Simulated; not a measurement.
# Sc chain started as a dimerised line: one chain at several levels of theory, part 2 of 4

How many channels does the Sc chain started as a dimerised line carry, and how sure is the answer?

DFT PBE, plane waves, PAW; relaxation of a chain's period (the session's first sound run).

So far. Step 2 (Relaxation of atoms and period, level PBE, cutoff 420 …): The cell's length comes to 6.037 Å with an absolute moment of 3.41 μB a cell.

### 3. Bands of the perfect wire, level PBE, cutoff 420 eV

This step: DFT PBE, plane waves, PAW; channels and complex bands of a perfect chain.

At the relaxed period the Bloch states of the perfect chain are found at each energy: those that move forward count the open channels, and those that decay describe how a disturbance dies away inside the wire itself. An energy step of 0.035 eV is under the 0.039 eV that the program asks for its thermal average at 300 K.

File input.yaml:

```yaml
crystal:
  lattice:
    - [7.5, 0.0, 0.0]
    - [0.0, 7.5, 0.0]
    - [0.0, 0.0, 6.0366427624]
  atoms:
    - { symbol: Sc, position: [0.5, 0.5, 0.009721718], spin: 0.97 }
    - { symbol: Sc, position: [0.5, 0.5, 0.440278282], spin: 0.97 }
magnetization:
  spin_polarized: true
kpoints:
  mp_grid: { grid: [1, 1, 14] }
  band_path: { path: ["Γ", Z], npoints: 60 }
scf:
  occupations: { method: fermi_dirac, width: 0.05 }
hamiltonian:
  xc: pbe
output:
  transmission:
    e_range: [-2, 2]
    de: 0.035
    kmesh: [1, 1]
    reduced_basis: true
    leads: [[0, 0]]
  dos: { projected: true, e_range: [-6, 4] }
  write_potential: true
  write_density: true
  volumetric_format: npy
  elf: true
```

Command:

```sh
dft run input.yaml --threads 4 --pin off --max-ram 8192MiB --backend cpu --events-out ev --progress --plain --runs-dir out
```

Numbers of over 12 decimals in the logs are rounded to 6 here.

Output:

```text
[...]
Crystal: 2 atoms, lattice volume = 339.561 Å³
Basis set: ecut = 420 eV, 6645 PW (Γ)
Bands: 16, of which v1, the nominal top of the filled ones, is band 11 counted from 1 (10 counted from 0)
Symmetry: 16 space group operations
[...]
k-points: 8 of 14
[...]
Starting moments: Σ|m| = 1.94 μB on 2 of 2 sites
[...]
SCF iter   1: F=—  HF=-4265.496862 eV  |F-HF|=—  |Δ(HF+E_count)|=         —  Δρ=1.72e-2 (↑1.72e-2 ↓6.04e-3)  dr2=3.37e0  dr2_m=1.38e-1  M=2.626 μB ∫|m|=2.626 μB  β_m=0.30  ethr=3.10e-3  ⟨swp⟩=5.6  Hψ=1276  notcnv=0
[...]
SCF iter   2: F=—  HF=-4265.624623 eV  |F-HF|=—  |Δ(HF+E_count)|=   1.28e-1  Δρ=1.39e-2 (↑1.39e-2 ↓3.14e-3)  dr2=1.59e0  dr2_m=1.49e-1  M=3.125 μB ∫|m|=3.125 μB  β_m=0.62  ethr=3.10e-3  ⟨swp⟩=2.2  Hψ=457  notcnv=0
[...]
spin=Collinear: Resta preconditioning applied to the charge; magnetization (m = ρ↑ − ρ↓) channel mixes plain (no charge-response kernel on spin).
SCF iter   3: F=—  HF=-4265.972257 eV  |F-HF|=—  |Δ(HF+E_count)|=   3.48e-1  Δρ=3.18e-3 (↑3.18e-3 ↓2.88e-3)  dr2=5.23e-2  dr2_m=2.07e-2  M=3.352 μB ∫|m|=3.352 μB  β_m=0.59  ethr=3.10e-3  ⟨swp⟩=3.2  Hψ=540  notcnv=0
[...]
SCF iter  12: F=-4266.002694 eV  HF=-4266.002694 eV  |F-HF|=1.48e-8  |Δ(HF+E_count)|=   1.13e-7  Δρ=8.91e-7 (↑8.91e-7 ↓3.34e-7)  dr2=7.16e-9  dr2_m=7.61e-10  M=3.453 μB ∫|m|=3.453 μB  ethr=1.83e-10  ⟨swp⟩=2.3  Hψ=550  notcnv=0
SCF 1 converged in 12 iterations: F = -4266.002694 eV  dr2 = 7.16e-9
[...]
transmission: 16 of 96 steps passed
transmission: 24 of 96 steps passed
[...]
transmission: 96 of 96 steps passed
[...]
SCF iter   3: F=—  HF=-4266.003564 eV  |F-HF|=—  |Δ(HF+E_count)|=   2.52e-2  Δρ=3.07e-4 (↑3.07e-4 ↓2.34e-4)  dr2=3.20e-3  dr2_m=2.98e-5  M=3.446 μB ∫|m|=3.446 μB  ethr=5.13e-6  ⟨swp⟩=1.0  Hψ=839  notcnv=0
an SCF towards the filling of the open d shells in which the orbitals that avoid the neighbouring atoms hold both spins ahead of the others, with the run's symmetry operations kept, reached no lower state that the run goes on to. This is no proof of a minimum
the search or the solves at the SCF's close seem to have found levels that the self-consistency loop had missed (the run counts 3). By its estimate they hold 1.95e-8 electrons. The energies and the density leave them out; if the run goes on with those levels, later outputs use occupations computed again with them
WARN: The input density's exchange-correlation potential varies sharply where the density is thin. Do not read a vacuum level from v_tot or v_xc, or from such a field of the output density. On a cell that repeats whose density bears no net charge and no dipole along the vacuum's axis use v_es (v_loc + v_h of the components); under efield.dipole_correction with no amplitude use v_es + v_field, which holds any external [...]
NSCF: frozen V_eff on 61 k-points
SCF converged after 12 iterations
Magnetization: 3.4534 μB (12.7267 up, 9.2733 down)
Absolute magnetization: 3.4534 μB (∫|ρ↑−ρ↓|, with the PAW one-centre terms)
[...]
Per-site moments (μB) at R_I (Å): [(0.974038, 1.072135), (0.974038, 1.072135)]
Free energy (F): -4266.002694 eV
[...]
Internal energy: -4265.964405 eV  (E = F + TS)
E sigma→0 (E₀):  -4265.983549 eV
Entropy (-TS):   -0.038289 eV (-19.145 meV/atom)
Fermi energy:    -1.008576 eV
[...]
--- Band table (eV; the first three rows and the last of 16) ---
  k-point 0 ↑: bands = [... 7 lower, -29.8803, -3.8612, -1.9185, -1.9185, -1.6297, -1.0269, -0.8132, -0.0998, ... 1 higher]
  k-point 1 ↑: bands = [... 7 lower, -29.8833, -3.8308, -1.9083, -1.9083, -1.6142, -1.0195, -0.8069, -0.1087, ... 1 higher]
  k-point 2 ↑: bands = [... 7 lower, -29.8918, -3.7405, -1.8789, -1.8789, -1.5696, -0.9980, -0.7885, -0.4095, ... 1 higher]
  k-point 7 ↓: bands = [... 7 lower, -28.6633, -1.8755, -1.4950, -0.2187, -0.2187, -0.0018, -0.0016, 0.1422, ... 1 higher]
--- Transmission ---
  basis      : 497 plane waves across, 8 finite elements along
  points     : 1, standing for a mesh of 1 x 1
  filling    : by the input's occupations and mesh, since the crystals that have channels conduct as metals do. If one of these is a semiconductor, that mesh has misplaced its level
  energies   : 115 from -2.000000 to 1.990000 eV about the Fermi level, 0.035000 eV apart; the leads are filled to 0.000000 eV, and channels, transmission and decay are at -0.005000 eV
  crystal 0  : Sc2, at the sites [0, 0], period 6.0366 Å: whole cells are its period
    offset         : up to 0.0000 Å between an atom of the period and one for which it stands
    filled         : 5.6 meV under the level at which it is neutral
    channels       : 2.000000e0 up, 1.000000e0 down
    conductance    : 1.8754e14 S/m² at 300 K; may be off by some 0.0 % by where its bands' edges are placed, 1.3 % from the distance to neutral
```

Run time: 30 s. Hardware: 4 threads of Arm Neoverse V2, shared host; peak memory 0.66 GiB.

Reading the cycles: dr2 is the Hartree energy of the density residual (eV), the measure of convergence; HF is the Harris–Foulkes estimate of the energy, which meets the free energy F at convergence.

Numbers from this step:

- energy at zero smearing: -4265.9835 eV
- total moment: 3.453 μB
- absolute moment: 3.453 μB
- channels at the energy nearest the Fermi level, spin up: 2
- channels at the energy nearest the Fermi level, spin down: 1
- conductance of the lead as this run defines it: 1.362 G₀
- band gap: 0 eV

Table of open channels of the lead by energy, zero at the Fermi level:

```
energy (eV)  spin up  spin down
      -2.00        1          0
      -1.90        1          1
      -1.79        1          1
      -1.69        0          1
      -1.58        0          1
      -1.48        0          1
      -1.37        0          1
      -1.23        0          1
      -1.12        1          1
      -1.02        1          1
      -0.92        1          1
      -0.81        3          0
      -0.70        3          0
      -0.60        2          0
      -0.49        2          0
      -0.39        0          1
      -0.28        0          1
      -0.18        2          1
      -0.07        2          1
      -0.01        2          1
       0.07        2          1
       0.17        2          1
       0.28        2          1
       0.38        1          1
       0.48        1          2
       0.59        3          2
       0.69        4          2
       0.80        4          1
       0.91        5          2
       1.01        3          2
       1.11        1          2
       1.22        1          4
       1.36        1          3
       1.47        2          3
       1.57        0          3
       1.68        0          1
       1.78        0          0
       1.89        0          1
       1.99        0          1
```

Spin up; the slowest values at each energy, most degenerate partners merged, listed up to 1.5 1/Å. Table of Im kz of the slowest decaying states by energy, zero at the Fermi level:

```
energy (eV)  decay 1 (Å⁻¹)  decay 2 (Å⁻¹)  decay 3 (Å⁻¹)  decay 4 (Å⁻¹)
     -2.000          0.626          0.635          0.930           1.02
     -1.790          0.580          0.582          0.890          0.977
     -1.615         0.0386          0.531          0.538          0.855
     -1.405         0.0488          0.458          0.482          0.809
     -1.195          0.361          0.418          0.758          0.853
     -0.985          0.195          0.338          0.701          0.800
     -0.810          0.248          0.647          0.751          0.902
     -0.600          0.133          0.570          0.685          0.868
     -0.390         0.0519          0.237          0.472          0.605
     -0.215         0.0374          0.264          0.357          0.523
     -0.005         0.0929          0.266          0.384          0.763
      0.205         0.0994          0.154          0.240          0.722
      0.415          0.150          0.166          0.175          0.203
      0.590          0.156          0.158          0.222          0.638
      0.800          0.116          0.145          0.586          0.801
      1.010          0.159          0.239          0.527          0.762
      1.185         0.0459          0.281          0.282          0.372
      1.395         0.0311          0.378          0.424          0.468
      1.605          0.108          0.363          0.510          0.535
      1.815          0.172          0.289          0.365          0.573
```

Spin down; the slowest values at each energy, most degenerate partners merged, listed up to 1.5 1/Å. The Im kz of the slowest decaying states by energy, zero at the Fermi level:

```
energy (eV)  decay 1 (Å⁻¹)  decay 2 (Å⁻¹)  decay 3 (Å⁻¹)  decay 4 (Å⁻¹)
     -2.000          0.113          0.759          0.854           1.02
     -1.790          0.726          0.822          0.993           1.07
     -1.615          0.697          0.794          0.965           1.04
     -1.405          0.661          0.758          0.929           1.01
     -1.195          0.623          0.719          0.892          0.970
     -0.985          0.583          0.677          0.852          0.930
     -0.810         0.0320          0.547          0.639          0.816
     -0.600         0.0400          0.500          0.588          0.769
     -0.390          0.448          0.530          0.718          0.794
     -0.215          0.399          0.473          0.670          0.746
     -0.005          0.329           0.39          0.605          0.680
      0.205          0.234          0.273          0.526          0.601
      0.415          0.424          0.502          0.747          0.915
      0.590         0.0883          0.302          0.389          0.709
      0.800         0.0358         0.0861         0.0935          0.658
      1.010         0.0278         0.0329          0.105          0.598
      1.185          0.143          0.170          0.538          0.783
      1.395         0.0435          0.428          0.743          0.977
      1.605         0.0669          0.334          0.700          0.937
      1.815         0.0571          0.262          0.333          0.367
```

Electronic bands along the path, in eV, zero at the Fermi level:

```
  point  up 12  up 13  up 14  up 15  down 10  down 11  down 12  down 13
      Γ  -0.62  -0.02   0.20   0.91     0.39     0.39     0.39     0.75
halfway  -0.47   0.05   0.06   0.27     0.40     0.54     0.54     0.85
      Z  -0.66  -0.07   0.18   0.36    -0.49     0.79     0.79     1.01
```

Spin density in the ca plane at fractional y = 0.500, with atoms of Sc within 0.2 Å of it.

Ten even steps from '_' (0.00 e/Å³) to '@' (0.67 e/Å³), each cell a mean:
```
__________________________________
__________________________________
__________________________________
__________________________________
__________________________________
__________________________________
__________________________________
__............____________________
::::::::::::::::--::__________..--
##++--::::--++##%%++..______..==%%
@@##==::::--**@@@@**..______..++@@
==----::::::--==++--..______..::++
....................____________..
______....________________________
__________________________________
__________________________________
__________________________________
__________________________________
__________________________________
__________________________________
__________________________________
```
Columns run along c (6.0 Å), rows up along a (7.5 Å). Atoms in or near the plane, at fractional coordinates: Sc at (0.01, 0.50), Sc at (0.44, 0.50).

Valence density in the ca plane at fractional y = 0.500, with atoms of Sc within 0.2 Å of it. It is the smooth field of the valence electrons, not physical close to the nuclei.

Ten steps, logarithmic in the rise over the least value, from '_' (0.0 e/Å³) to '@' (7.4 e/Å³), each cell a mean:
```
__________________________________
__________________________________
__________________________________
__________________________________
__________________________________
______....________________________
....................__________....
==--::::::::--==--::..........::--
%%##==----==**####++::......::++##
@@@@**----++%%@@@@##==::::::--##@@
@@@@##==--**@@@@@@%%==::::::==##@@
@@%%++----++##@@%%**--::..::--**%%
**++--::::--==**++--::......::--++
::::::......::::::..............::
__............____________________
__________________________________
__________________________________
__________________________________
__________________________________
__________________________________
__________________________________
```
Columns run along c (6.0 Å), rows up along a (7.5 Å). Atoms in or near the plane, at fractional coordinates: Sc at (0.01, 0.50), Sc at (0.44, 0.50).

ELF of down spins in the ca plane at fractional y = 0.500, with atoms of Sc within 0.2 Å of it. It is the smooth field of the valence electrons, not physical close to the nuclei.

Ten even steps from '0' (0.05) to '9' (0.93), each cell a mean:
```
11111111111000111
22222222221111122
34444444333333333
55566655555555555
45677654456787754
11366421136899731
00023000003898400
42000023300697102
87300278750395047
37610574572284176
05710661373283275
78500487761394158
65100046520596115
10011000001798200
00245200015899620
34577643347888753
55666665556666655
44555544444444444
33333333222222222
12222221111111111
11111111110000011
```
Columns run along c (6.0 Å), rows up along a (7.5 Å). Atoms in or near the plane, at fractional coordinates: Sc at (0.01, 0.50), Sc at (0.44, 0.50).

By hand: the program gives 1.8754 × 10^14 S/m² over the cell's cross-section of 56.25 Å² = 5.625 × 10^-19 m², so one cell conducts 1.055 × 10^-4 S. Divided by G0 = 2e²/h = 7.748 × 10^-5 S this is 1.36 G0, a resistance of 9.48 kΩ.

At the computed energy nearest the Fermi level there are 2 spin-up and 1 spin-down channels, and the thermal average gives 1.36 G₀.

### 4. Relaxation of atoms and period, cutoff 500 eV

This step: DFT r2SCAN, plane waves, PAW; relaxation of a chain's period.

The relaxation is repeated under another functional. r2SCAN also reads the kinetic-energy density; it often gives larger moments and wider gaps than PBE, at a higher cost. Against the first PBE run of this kind, the cutoff is 500 eV against 420.

input.yaml, the sections that differ from step 3:

```yaml
crystal:
  lattice:
    - [7.5, 0.0, 0.0]
    - [0.0, 7.5, 0.0]
    - [0.0, 0.0, 6.46]
  atoms:
    - { symbol: Sc, position: [0.5, 0.5, 0.0], spin: 1.0 }
    - { symbol: Sc, position: [0.5, 0.5, 0.45], spin: 1.0 }
kpoints:
  mp_grid: { grid: [1, 1, 13] }
hamiltonian:
  xc: r2scan
relax:
  cell: { fix: [a, b, alpha, beta, gamma] }
  max_steps: 60
# magnetization, scf: as in step 3
# output: removed
```

Output:

```text
[...]
Crystal: 2 atoms, lattice volume = 363.375 Å³
Basis set: ecut = 500 eV, 9263 PW (Γ), exchange–correlation on 240×240×192 points (64 copies of the dense FFT grid, shifted against one another)
Bands: 16, of which v1, the nominal top of the filled ones, is band 11 counted from 1 (10 counted from 0)
Symmetry: 16 space group operations
[...]
0.000000      -0.488126       0.000000
        0.000000       0.000000      -0.001595
  P = ⅓ Tr σ = -0.3259 GPa (-3.259 kbar)
--- Relaxed structure (7 steps of the walk, 7 accepted, 1 SCFs on fresh bases) ---
[...]
cell:  # Å, volume = 335.5283 Å³
    - [7.5, 0.0, 0.0]
    - [0.0, 7.5, 0.0]
    - [0.0, 0.0, 5.964948]
  atoms:
    - { symbol: Sc, position: [0.5, 0.5, 0.013608] }
    - { symbol: Sc, position: [0.5, 0.5, 0.436392] }
[key lines of the parts left out:]
SCF converged after 14 iterations
Magnetization: 3.9997 μB (12.9999 up, 9.0001 down)
Free energy (F): -4275.485570 eV
Fermi energy:    -0.993822 eV
```

Elapsed: 85 s, on 4 threads; peak memory 1.4 GiB; 5.4 min of CPU time.

The steps of the relaxation:

```
step  energy less that of the first step (eV)  largest force component (eV/Å)  pressure (GPa)  volume (Å³)
   1                                   0.0000                          0.8690           -0.87       363.37
   2                                  -0.1390                          0.6740           -0.73       355.19
   3                                  -0.1649                          1.1832           -0.11       337.46
   4                                  -0.2652                          0.2144           -0.33       333.26
   5                                  -0.2694                          0.0193           -0.35       336.68
   6                                  -0.2697                          0.0254           -0.31       335.08
   7                                  -0.2698                          0.0010           -0.32       335.53
  8*                                  -0.2686                          0.0004           -0.33       335.53
```

Relaxation steps marked * repeat the geometry before them on a plane-wave basis chosen anew for their cell, so energy and pressure can jump there.

Forces are held to the 16 operations that the run works with; a distortion that breaks them can't arise in this run.

```
cell as run  before  after  change
      c (Å)   6.460  5.965  -7.7 %
```

The atoms that moved most (Å, along periodic axes as changes of fractional coordinates times the final cell, across vacuum about the mean position):

```
atom     dx     dy      dz  length
 Sc1  0.000  0.000   0.081   0.081
 Sc2  0.000  0.000  -0.081   0.081
```

The relaxed structure:

```cif
data_structure
_symmetry_space_group_name_H-M 'P 1'
_symmetry_Int_Tables_number 1
_cell_length_a 7.5000
_cell_length_b 7.5000
_cell_length_c 5.9649
_cell_angle_alpha 90.000
_cell_angle_beta 90.000
_cell_angle_gamma 90.000
_cell_volume 335.53
loop_
_atom_site_label
_atom_site_type_symbol
_atom_site_fract_x
_atom_site_fract_y
_atom_site_fract_z
_atom_site_occupancy
Sc1 Sc 0.50000 0.50000 0.01361 1
Sc2 Sc 0.50000 0.50000 0.43639 1
```

The cell's length comes to 5.965 Å, -1.2 % against the first run, with an absolute moment of 4.07 μB a cell.

### 5. The wire at its relaxed period, level r2SCAN, cutoff 500 eV

This step: DFT r2SCAN, plane waves, PAW; channels and complex bands of a perfect chain.

The channels are counted again under r2SCAN, at the period that it gave. Its window is narrower, to save time.

File input.yaml:

```yaml
crystal:
  lattice:
    - [7.5, 0.0, 0.0]
    - [0.0, 7.5, 0.0]
    - [0.0, 0.0, 5.9649481952]
  atoms:
    - { symbol: Sc, position: [0.5, 0.5, 0.013607674], spin: 1.01 }
    - { symbol: Sc, position: [0.5, 0.5, 0.436392326], spin: 1.01 }
magnetization:
  spin_polarized: true
kpoints:
  mp_grid: { grid: [1, 1, 14] }
  band_path: { path: ["Γ", Z], npoints: 60 }
scf:
  occupations: { method: fermi_dirac, width: 0.05 }
hamiltonian:
  xc: r2scan
output:
  transmission:
    e_range: [-0.7, 0.7]
    de: 0.035
    kmesh: [1, 1]
    reduced_basis: true
    leads: [[0, 0]]
  dos: { projected: true, e_range: [-6, 4] }
```

Output:

```text
Warning: where an SCF of this run starts from atoms to list the orders of its open shells, Sc (sites 0, 1, from 0) starts with 1.00 μB on its 3d shell, in the place of the 1.01 μB that the deck gives it: its open shells can hold no more by Hund's first rule. To start from spheres of the given moment, type scf.initial_density.shell_occupations: []
[...]
Crystal: 2 atoms, lattice volume = 335.528 Å³
[...]
--- Transmission ---
  basis      : 593 plane waves across, 9 finite elements along
  points     : 1, standing for a mesh of 1 x 1
[...]
crystal 0  : Sc2, at the sites [0, 0], period 5.9649 Å: whole cells are its period
[...]
filled         : 0.1 meV under the level at which it is neutral
    channels       : 2.000000e0 up, 0.000000e0 down
[...]
slowest decay  : 0.1151 /Å at (0.0000, 0.0000)
[key lines of the parts left out:]
SCF converged after 19 iterations
Magnetization: 3.9997 μB (12.9999 up, 9.0001 down)
Free energy (F): -4275.484195 eV
Fermi energy:    -0.999596 eV
```

Wall time 67 s (4 threads); peak memory 1.2 GiB.

At the computed energy nearest the Fermi level there are 2 spin-up and 0 spin-down channels, and the thermal average gives 0.980 G₀.

(Continued in part 3 of 4.)

[Logs are printed without paths, hosts, clocks, repeated set-up lines and the standing remarks that a program may print on its own settings, such as how far it seeks lower states.]

[Hosts, paths, dates, database ids (printed as entryN), source tags and the programs' standing remarks are cut or masked in the printed files.]
